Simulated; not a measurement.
# MgO (001) on TaN(001): work function and capacitance, part 2 of 5

Aim: how a film of MgO (001) changes the work function of TaN(001), and how thick it looks to a field.

Plane-wave DFT, PBE, built-in PAW.

So far, work function, upper face (eV): step 2 (the bare metal) 3.55.

### Step 3. Film on the metal, relaxed, 10 atoms, units 1

System of this step: 1 unit of MgO (001) on TaN(001). The cell holds 10 atoms: 4 Ta, 4 N, 1 Mg and 1 O. Cell: a = 2.977 Å, b = 2.977 Å, c = 27.148 Å, α = 90.0°, β = 90.0°, γ = 90.0°. Regions: metal, 8 atoms (4 Ta and 4 N); film, 2 atoms (1 Mg and 1 O). Vacuum lies along c.

The structure is relaxed first, because levels and dipoles at a surface follow the positions of the outer atoms.

input.yaml reads:

```yaml
crystal:
  lattice:
    - [2.97691955, 0.0, 0.0]
    - [0.0, 2.97691955, 0.0]
    - [0.0, 0.0, 27.1483265459]
  atoms:
    - { symbol: Ta, position: [0.5, 0.5, 0.3315121462] }
    - { symbol: "N", position: [0.0, 0.0, 0.3315121462] }
    - { symbol: Ta, position: [0.0, 0.0, 0.413411934] }
    - { symbol: "N", position: [0.5, 0.5, 0.413411934] }
    - { symbol: Ta, position: [0.5, 0.5, 0.4953117217] }
    - { symbol: "N", position: [0.0, 0.0, 0.4953117217] }
    - { symbol: Ta, position: [0.0, 0.0, 0.5772115095] }
    - { symbol: "N", position: [0.5, 0.5, 0.5772115095] }
    - { symbol: Mg, position: [0.5, 0.5, 0.6684878538] }
    - { symbol: O, position: [0.0, 0.0, 0.6684878538] }
kpoints:
  mp_grid: { grid: [12, 12, 1] }
hamiltonian:
  xc: pbe
scf:
  occupations: { method: fermi_dirac, width: 0.1 }
  convergence: { dr2_threshold: 1.0e-09 }
efield:
  axis: 3
  dipole_correction: true
  ramp_position: 0.97
  ramp_width: 0.06
relax:
  f_tol: 0.01
  max_steps: 90
  constraints: [{ sites: [0, 1, 2, 3] }]
output:
  write_potential: true
  write_density: true
  volumetric_format: npy
```

Started as:

```
$ dft run input.yaml --threads 8 --pin off --max-ram 12288MiB --backend cpu --events-out ev --progress --plain --runs-dir out
```

Numbers of over 12 decimals in the logs are rounded to 6 here.

The program printed:

```text
[...]
Crystal: 10 atoms, lattice volume = 240.590 Å³
Basis set: ecut = 420 eV, 4559 PW (Γ), exchange–correlation on 40×40×384 points (8 copies of the dense FFT grid, shifted against one another)
Bands: 54, of which v1, the nominal top of the filled ones, is band 44 counted from 1 (43 counted from 0)
Symmetry: 8 space group operations
[...]
k-points: 28 of 144
[...]
SCF iter   1: F=—  HF=-43763.497645 eV  |F-HF|=—  |Δ(HF+E_count)|=         —  Δρ=6.44e-3  dr2=2.19e0  ethr=1.77e-3  p=0.089 e·Å  D=6.68e-2 V/Å  ΔV_dip=-1.81 eV  dr2_dipole=1.18e0  V_vac-E_F(+/−)=1.87/3.69 eV  ⟨swp⟩=8.6  Hψ=7638  notcnv=0
[...]
SCF iter  11: F=-43763.442026 eV  HF=-43763.442026 eV  |F-HF|=9.46e-11  |Δ(HF+E_count)|=  4.58e-10  Δρ=1.18e-7  dr2=6.19e-11  ethr=1.14e-12  p=0.073 e·Å  D=5.51e-2 V/Å  ΔV_dip=-1.50 eV  dr2_dipole=1.59e-11  V_vac-E_F(+/−)=2.39/3.89 eV  ⟨swp⟩=9.8  Hψ=9647  notcnv=0
SCF 1 converged in 11 iterations: F = -43763.442026 eV  dr2 = 6.19e-11
[...]
relax step   1: F+E_penalty+E_count = -43763.44202633 eV  Δ(F+E_penalty+E_count) = +0.000e0 eV  max|allowed force component| = 1.984e0 eV/Å  Δτ_max = 0.0000 Å  (11 SCF iters, accepted)
[...]
SCF iter  11: F=-43763.920334 eV  HF=-43763.920334 eV  |F-HF|=1.02e-10  |Δ(HF+E_count)|=   1.08e-9  Δρ=2.53e-7  dr2=5.01e-10  ethr=1.14e-12  p=0.071 e·Å  D=5.35e-2 V/Å  ΔV_dip=-1.45 eV  dr2_dipole=1.03e-10  V_vac-E_F(+/−)=2.44/3.89 eV  ⟨swp⟩=10.8  Hψ=10298  notcnv=0
SCF 2 converged in 11 iterations: F = -43763.920334 eV  dr2 = 5.01e-10
relax step   2: F+E_penalty+E_count = -43763.92033372 eV  Δ(F+E_penalty+E_count) = -4.783e-1 eV  max|allowed force component| = 9.912e-1 eV/Å  Δτ_max = 0.1758 Å  (11 SCF iters, accepted)
SCF iter   1: F=—  HF=-43764.203393 eV  |F-HF|=—  |Δ(HF+E_count)|=         —  Δρ=1.35e-2  dr2=3.10e0  ethr=3.10e-3  p=0.071 e·Å  D=5.35e-2 V/Å  ΔV_dip=-1.45 eV  dr2_dipole=8.14e-1  V_vac-E_F(+/−)=2.53/3.98 eV  ⟨swp⟩=7.2  Hψ=4570  notcnv=0  defer=2
[...]
SCF iter  12: F=-43764.011512 eV  HF=-43764.011512 eV  |F-HF|=1.02e-10  |Δ(HF+E_count)|=   1.80e-9  Δρ=1.80e-7  dr2=2.32e-10  ethr=1.14e-12  p=0.076 e·Å  D=5.75e-2 V/Å  ΔV_dip=-1.56 eV  dr2_dipole=1.35e-12  V_vac-E_F(+/−)=2.29/3.85 eV  ⟨swp⟩=11.0  Hψ=10690  notcnv=0
SCF 3 converged in 12 iterations: F = -43764.011512 eV  dr2 = 2.32e-10
relax step   3: F+E_penalty+E_count = -43764.01151205 eV  Δ(F+E_penalty+E_count) = -9.118e-2 eV  max|allowed force component| = 1.658e0 eV/Å  Δτ_max = 0.1996 Å  (12 SCF iters, accepted)
[... from here on, the SCF cycles and remarks between the steps are left out ...]
relax step   4: F+E_penalty+E_count = -43764.10993779 eV  Δ(F+E_penalty+E_count) = -9.843e-2 eV  max|allowed force component| = 5.698e-1 eV/Å  Δτ_max = 0.1289 Å  (11 SCF iters, accepted)
relax step   5: F+E_penalty+E_count = -43764.16244781 eV  Δ(F+E_penalty+E_count) = -5.251e-2 eV  max|allowed force component| = 3.853e-1 eV/Å  Δτ_max = 0.1314 Å  (11 SCF iters, accepted)
relax step   6: F+E_penalty+E_count = -43764.23602197 eV  Δ(F+E_penalty+E_count) = -7.357e-2 eV  max|allowed force component| = 7.609e-1 eV/Å  Δτ_max = 0.1924 Å  (11 SCF iters, accepted)
relax step   7: F+E_penalty+E_count = -43764.36296371 eV  Δ(F+E_penalty+E_count) = -1.269e-1 eV  max|allowed force component| = 1.275e0 eV/Å  Δτ_max = 0.1918 Å  (12 SCF iters, accepted)
relax step   8: F+E_penalty+E_count = -43764.47103418 eV  Δ(F+E_penalty+E_count) = -1.081e-1 eV  max|allowed force component| = 6.940e-1 eV/Å  Δτ_max = 0.1934 Å  (12 SCF iters, accepted)
relax step   9: F+E_penalty+E_count = -43764.49824088 eV  Δ(F+E_penalty+E_count) = -2.721e-2 eV  max|allowed force component| = 3.065e-1 eV/Å  Δτ_max = 0.0629 Å  (11 SCF iters, accepted)
relax step  10: F+E_penalty+E_count = -43764.51231765 eV  Δ(F+E_penalty+E_count) = -1.408e-2 eV  max|allowed force component| = 1.325e-1 eV/Å  Δτ_max = 0.0720 Å  (11 SCF iters, accepted)
relax step  11: F+E_penalty+E_count = -43764.51625965 eV  Δ(F+E_penalty+E_count) = -3.942e-3 eV  max|allowed force component| = 1.233e-1 eV/Å  Δτ_max = 0.0593 Å  (10 SCF iters, accepted)
relax step  12: F+E_penalty+E_count = -43764.51809644 eV  Δ(F+E_penalty+E_count) = -1.837e-3 eV  max|allowed force component| = 8.823e-2 eV/Å  Δτ_max = 0.0241 Å  (9 SCF iters, accepted)
relax step  13: F+E_penalty+E_count = -43764.52030147 eV  Δ(F+E_penalty+E_count) = -2.205e-3 eV  max|allowed force component| = 3.522e-2 eV/Å  Δτ_max = 0.0695 Å  (10 SCF iters, accepted)
relax step  14: F+E_penalty+E_count = -43764.52050452 eV  Δ(F+E_penalty+E_count) = -2.030e-4 eV  max|allowed force component| = 1.992e-2 eV/Å  Δτ_max = 0.0114 Å  (9 SCF iters, accepted)
relax step  15: F+E_penalty+E_count = -43764.52047381 eV  Δ(F+E_penalty+E_count) = +3.071e-5 eV  max|allowed force component| = 4.156e-2 eV/Å  Δτ_max = 0.0054 Å  (7 SCF iters, rejected (line search))
SCF iter   1: F=—  HF=-43764.520857 eV  |F-HF|=—  |Δ(HF+E_count)|=         —  Δρ=1.87e-4  dr2=5.52e-4  ethr=5.97e-6  p=0.082 e·Å  D=6.16e-2 V/Å  ΔV_dip=-1.67 eV  dr2_dipole=2.47e-4  V_vac-E_F(+/−)=1.92/3.60 eV  ⟨swp⟩=2.0  Hψ=2320  notcnv=0  defer=1
[...]
SCF iter   7: F=-43764.520537 eV  HF=-43764.520537 eV  |F-HF|=4.58e-10  |Δ(HF+E_count)|=   2.00e-9  Δρ=2.63e-7  dr2=4.11e-10  ethr=1.14e-12  p=0.082 e·Å  D=6.18e-2 V/Å  ΔV_dip=-1.68 eV  dr2_dipole=2.15e-10  V_vac-E_F(+/−)=1.92/3.60 eV  ⟨swp⟩=10.2  Hψ=10472  notcnv=0
SCF 16 converged in 7 iterations: F = -43764.520537 eV  dr2 = 4.11e-10
relax step  16: F+E_penalty+E_count = -43764.52053750 eV  Δ(F+E_penalty+E_count) = -3.298e-5 eV  max|allowed force component| = 3.385e-3 eV/Å  Δτ_max = 0.0027 Å  (7 SCF iters, accepted)
NSCF: frozen V_eff on 28 k-points
[...]
SCF converged after 7 iterations
Free energy (F): -43764.520537 eV
[...]
Internal energy: -43764.397126 eV  (E = F + TS)
E sigma→0 (E₀):  -43764.458832 eV
Entropy (-TS):   -0.123411 eV (-12.341 meV/atom)
Fermi energy:    6.894679 eV
Dipole field:    D = 0.061805 V/Å  (p = 0.082175 e·Å, saw-weighted, corrected)
Work function:   Φ+ = 1.9181 eV   Φ− = 3.5960 eV
[...]
--- Forces (eV/Å), atoms counted from 1 ---
  atom   1  Ta     0.00000000     0.00000000     2.07377851
  atom   2  N     -0.00000000     0.00000000    -2.05060331
  atom   3  Ta     0.00000000     0.00000000    -0.37229125
  atom   4  N      0.00000000     0.00000000     0.34652298
  atom   5  Ta     0.00000000     0.00000000     0.00020561
  atom   6  N      0.00000000     0.00000000     0.00333648
  atom   7  Ta     0.00000000     0.00000000    -0.00338547
  atom   8  N      0.00000000     0.00000000     0.00305977
  atom   9  Mg     0.00000000     0.00000000    -0.00066002
  atom  10  O      0.00000000     0.00000000     0.00002829
  max |Σ_I F_I| component: 8.43e-6 eV/Å
--- Band table (eV; the first three rows and the last of 28) ---
  k-point 0: bands = [... 40 lower, 3.6453, 3.6591, 3.6591, 4.0818, 5.0914, 6.7501, 7.1491, 7.1491, ... 6 higher]
  k-point 1: bands = [... 40 lower, 3.4321, 3.7237, 4.3620, 4.6176, 5.2577, 6.7174, 7.1407, 7.1703, ... 6 higher]
  k-point 2: bands = [... 40 lower, 4.2060, 4.3582, 5.2324, 5.3959, 5.7422, 6.6692, 7.0310, 7.0897, ... 6 higher]
  k-point 27: bands = [... 40 lower, 3.9788, 3.9788, 4.3988, 4.3988, 8.0159, 8.0159, 8.1789, 8.1904, ... 6 higher]
--- Relaxed structure (16 steps of the walk, 15 accepted, 0 SCFs on fresh bases) ---
  F+E_penalty+E_count = -43764.52053750 eV   max|allowed force component| = 3.385e-3 eV/Å
  atoms:
    - { symbol: Ta, position: [0.5, 0.5, 0.3315121462] }
    - { symbol: N, position: [0.0, 0.0, 0.3315121462] }
    - { symbol: Ta, position: [0.0, 0.0, 0.413412] }
    - { symbol: N, position: [0.5, 0.5, 0.413412] }
    - { symbol: Ta, position: [0.5, 0.5, 0.522987] }
    - { symbol: N, position: [0, 0.0, 0.494139] }
    - { symbol: Ta, position: [0, 0.0, 0.606034] }
    - { symbol: N, position: [0.5, 0.5, 0.619693] }
    - { symbol: Mg, position: [0.5, 0.5, 0.699066] }
    - { symbol: O, position: [0, 0.0, 0.699034] }
```

Run time: 77 s. Hardware: 8 threads of Arm Neoverse V2, shared host; peak memory 1 GiB; 9.8 min of CPU time.

Relaxation path:

```csv
step,energy less that of the first step (eV),largest force component (eV/Å)
1,0.0000,1.9841
2,-0.4783,0.9912
3,-0.5695,1.6584
4,-0.6679,0.5698
5,-0.7204,0.3853
6,-0.7940,0.7609
7,-0.9209,1.2751
8,-1.0290,0.6940
9,-1.0562,0.3065
10,-1.0703,0.1325
11,-1.0742,0.1233
12,-1.0761,0.0882
13,-1.0783,0.0352
14,-1.0785,0.0199
15,-1.0784,0.0416
16,-1.0785,0.0034
```

Relaxation step 15 was tried and not accepted.

The run keeps the 8 symmetry operations that it works with, so distortions that break them were not tested.

The atoms that moved most (Å):

```csv
atom,dx,dy,dz,length
N8,0.000,0.000,1.153,1.153
Mg9,0.000,0.000,0.830,0.830
O10,0.000,0.000,0.829,0.829
Ta7,0.000,0.000,0.782,0.782
Ta5,0.000,0.000,0.751,0.751
N6,0.000,0.000,-0.032,0.032
```

Final coordinates:

```xyz
10
Lattice="2.9769 0.0000 0.0000 0.0000 2.9769 0.0000 0.0000 0.0000 27.1483" Properties=species:S:1:pos:R:3
Ta    1.4885    1.4885    9.0000
N     0.0000    0.0000    9.0000
Ta    0.0000    0.0000   11.2234
N     1.4885    1.4885   11.2234
Ta    1.4885    1.4885   14.1982
N     0.0000    0.0000   13.4150
Ta    0.0000    0.0000   16.4528
N     1.4885    1.4885   16.8236
Mg    1.4885    1.4885   18.9785
O     0.0000    0.0000   18.9776
```

Numbers from this step:

- energy at zero smearing: -43764.4588 eV
- work function, upper face: 1.918 eV
- work function, lower face: 3.596 eV
- dipole along the normal: 0.08217 e·Å
- step between the vacuum levels: -1.678 eV

Running mean over 2.223 and then 2.105 Å of the planar mean; the ramp of the sawtooth is left out. The electron's electrostatic potential energy less the Fermi level by z:

```csv
z (Å),electron's electrostatic potential energy less the Fermi level (eV)
3.5,3.59
4.0,3.59
4.5,3.57
5.0,3.54
5.5,3.44
6.0,3.17
6.5,2.40
7.0,0.421
7.5,-2.88
8.0,-6.75
8.5,-10.4
9.0,-13.0
9.5,-14.2
10.0,-14.5
10.5,-14.4
11.0,-13.9
11.5,-12.7
12.0,-11.2
12.5,-10.3
13.0,-10.3
13.5,-11.0
14.0,-11.7
14.5,-12.0
15.0,-12.0
15.5,-12.2
16.0,-12.6
16.5,-12.7
17.0,-12.0
17.5,-10.7
18.0,-9.35
18.5,-8.34
19.0,-7.40
19.5,-5.78
20.0,-3.65
20.5,-1.44
21.0,0.462
21.5,1.48
22.0,1.77
22.5,1.86
23.0,1.90
23.5,1.91
24.0,1.91
```

The relaxation took 16 steps and lowered the energy by 1.1 eV; the largest force on the free atoms ends at 0.0034 eV/Å.

The work function is now 1.92 eV, -1.63 eV from the bare metal.

### Step 4. Single point, 10 atoms, units 1, field 0.1 V/Å

A sawtooth potential applies the field, turning back in the middle of the vacuum. With the dipole correction the typed value is the field outside the slab. The induced dipole is small, so the SCF threshold is tight.

input.yaml reads:

```yaml
crystal:
  lattice:
    - [2.97691955, 0.0, 0.0]
    - [0.0, 2.97691955, 0.0]
    - [0.0, 0.0, 27.1483265459]
  atoms:
    - { symbol: Ta, position: [0.5, 0.5, 0.3315121462] }
    - { symbol: "N", position: [0.0, 0.0, 0.3315121462] }
    - { symbol: Ta, position: [0.0, 0.0, 0.413411934] }
    - { symbol: "N", position: [0.5, 0.5, 0.413411934] }
    - { symbol: Ta, position: [0.5, 0.5, 0.5229874823] }
    - { symbol: "N", position: [0.0, 0.0, 0.4941386621] }
    - { symbol: Ta, position: [0.0, 0.0, 0.6060342005] }
    - { symbol: "N", position: [0.5, 0.5, 0.6196933532] }
    - { symbol: Mg, position: [0.5, 0.5, 0.6990663868] }
    - { symbol: O, position: [0.0, 0.0, 0.6990344115] }
kpoints:
  mp_grid: { grid: [12, 12, 1] }
hamiltonian:
  xc: pbe
scf:
  occupations: { method: fermi_dirac, width: 0.1 }
  convergence: { dr2_threshold: 1.0e-10 }
efield:
  axis: 3
  dipole_correction: true
  ramp_position: 0.97
  ramp_width: 0.06
  amplitude: 0.1
output:
  write_potential: true
  write_density: true
  volumetric_format: npy
```

The program printed:

```text
[...]
Crystal: 10 atoms, lattice volume = 240.590 Å³
Basis set: ecut = 420 eV, 4559 PW (Γ)
Bands: 54, of which v1, the nominal top of the filled ones, is band 44 counted from 1 (43 counted from 0)
Symmetry: 8 space group operations
[...]
k-points: 28 of 144
[...]
SCF iter   1: F=—  HF=-43775.456897 eV  |F-HF|=—  |Δ(HF+E_count)|=         —  Δρ=1.14e-1  dr2=4.41e1  ethr=3.10e-3  p=0.065 e·Å  D=4.85e-2 V/Å  ΔV_dip=-1.32 eV  dr2_dipole=1.11e0  V_vac-E_F(+/−)=6.82/5.65 eV  ⟨swp⟩=8.6  Hψ=7264  notcnv=0
[...]
SCF iter  18: F=-43764.532326 eV  HF=-43764.532326 eV  |F-HF|=1.60e-10  |Δ(HF+E_count)|=  9.46e-11  Δρ=4.72e-8  dr2=7.11e-12  ethr=1.00e-12  p=0.152 e·Å  D=1.15e-1 V/Å  ΔV_dip=-3.11 eV  dr2_dipole=7.85e-13  V_vac-E_F(+/−)=2.41/3.03 eV  ⟨swp⟩=16.2  Hψ=6605  notcnv=0
the search or the solves at the SCF's close seem to have found levels that the self-consistency loop had missed (the run counts 1). By its estimate they hold 1.76e-12 electrons. The energies and the density leave them out; if the run goes on with those levels, later outputs use occupations computed again with them
SCF 1 converged in 18 iterations: F = -43764.532326 eV  dr2 = 7.11e-12
[...]
SCF converged after 18 iterations
Free energy (F): -43764.532326 eV
[...]
Internal energy: -43764.409619 eV  (E = F + TS)
E sigma→0 (E₀):  -43764.470973 eV
Entropy (-TS):   -0.122707 eV (-12.271 meV/atom)
Fermi energy:    6.892067 eV
Dipole field:    D = 0.114529 V/Å  (p = 0.152275 e·Å, saw-weighted, corrected)
Work function:   not extracted (applied field tilts the vacuum); planar V_es + V_field profile in the machine report
[...]
--- Band table (eV; the first three rows and the last of 28) ---
  k-point 0: bands = [... 40 lower, 3.6441, 3.6600, 3.6600, 4.0805, 5.0981, 6.7409, 7.1485, 7.1485, ... 6 higher]
  k-point 1: bands = [... 40 lower, 3.4353, 3.7238, 4.3610, 4.6167, 5.2638, 6.7056, 7.1402, 7.1811, ... 6 higher]
  k-point 2: bands = [... 40 lower, 4.2049, 4.3569, 5.2338, 5.3957, 5.7444, 6.6582, 7.0299, 7.0946, ... 6 higher]
  k-point 27: bands = [... 40 lower, 3.9779, 3.9779, 4.3982, 4.3982, 8.0151, 8.0151, 8.1795, 8.1894, ... 6 higher]
```

Wall time 12 s (8 threads); peak memory 1.1 GiB.

Reading the cycles: dr2 is the Hartree energy of the density residual (eV), the measure of convergence; HF is the Harris–Foulkes estimate of the energy, which meets the free energy F at convergence.

Numbers from this step:

```
energy at zero smearing : -43764.4710 eV
dipole along the normal : 0.1523 e·Å
```

The dipole is 0.152 e·Å.

### Step 5. Single point, 10 atoms, units 1, field -0.1 V/Å

Edit input.yaml of step 4 so:

```diff
@@ -28,3 +28,3 @@
   ramp_width: 0.06
-  amplitude: 0.1
+  amplitude: -0.1
 output:
```

The program printed:

```text
[...]
Crystal: 10 atoms, lattice volume = 240.590 Å³
Basis set: ecut = 420 eV, 4559 PW (Γ)
Bands: 54, of which v1, the nominal top of the filled ones, is band 44 counted from 1 (43 counted from 0)
Symmetry: 8 space group operations
[...]
k-points: 28 of 144
[...]
SCF iter   1: F=—  HF=-43775.464671 eV  |F-HF|=—  |Δ(HF+E_count)|=         —  Δρ=1.14e-1  dr2=4.41e1  ethr=3.10e-3  p=-0.065 e·Å  D=-4.85e-2 V/Å  ΔV_dip=1.32 eV  dr2_dipole=9.89e-1  V_vac-E_F(+/−)=5.71/6.90 eV  ⟨swp⟩=8.6  Hψ=7278  notcnv=0
[...]
SCF iter  18: F=-43764.515943 eV  HF=-43764.515943 eV  |F-HF|=4.37e-11  |Δ(HF+E_count)|=  7.28e-11  Δρ=1.20e-7  dr2=4.08e-11  ethr=1.00e-12  p=0.011 e·Å  D=8.03e-3 V/Å  ΔV_dip=-0.22 eV  dr2_dipole=3.28e-12  V_vac-E_F(+/−)=1.39/4.11 eV  ⟨swp⟩=16.4  Hψ=8430  notcnv=0
SCF 1 converged in 18 iterations: F = -43764.515943 eV  dr2 = 4.08e-11
[...]
SCF converged after 18 iterations
Free energy (F): -43764.515943 eV
[...]
Internal energy: -43764.391783 eV  (E = F + TS)
E sigma→0 (E₀):  -43764.453863 eV
Entropy (-TS):   -0.124161 eV (-12.416 meV/atom)
Fermi energy:    6.887447 eV
Dipole field:    D = 0.008023 V/Å  (p = 0.010667 e·Å, saw-weighted, corrected)
Work function:   not extracted (applied field tilts the vacuum); planar V_es + V_field profile in the machine report
[...]
--- Band table (eV; the first three rows and the last of 28) ---
  k-point 0: bands = [... 40 lower, 3.6366, 3.6494, 3.6494, 4.0737, 5.0770, 6.7474, 7.1398, 7.1398, ... 6 higher]
  k-point 1: bands = [... 40 lower, 3.4212, 3.7146, 4.3533, 4.6091, 5.2438, 6.7189, 7.1314, 7.1440, ... 6 higher]
  k-point 2: bands = [... 40 lower, 4.1977, 4.3497, 5.2222, 5.3865, 5.7313, 6.6703, 7.0227, 7.0747, ... 6 higher]
  k-point 27: bands = [... 40 lower, 3.9703, 3.9703, 4.3898, 4.3898, 8.0068, 8.0068, 8.1696, 8.1819, ... 6 higher]
```

Elapsed: 12 s, on 8 threads; peak memory 1.1 GiB.

This step gave:

| Item | Value |
| --- | --- |
| energy at zero smearing | -43764.4539 eV |
| dipole along the normal | 0.01067 e·Å |

The dipole is 0.0107 e·Å.

(Continued in part 3 of 5.)

[Logs are printed without paths, hosts, clocks, repeated set-up lines and the standing remarks that a program may print on its own settings, such as how far it seeks lower states.]

[Hosts, paths, dates, database ids (printed as entryN), source tags and the programs' standing remarks are cut or masked in the printed files.]

[Maps of the electrostatic potential energy from the program leave out the sawtooth potential of an applied field or a dipole correction, so their vacuum need not be flat; planar profiles and work functions include it.]
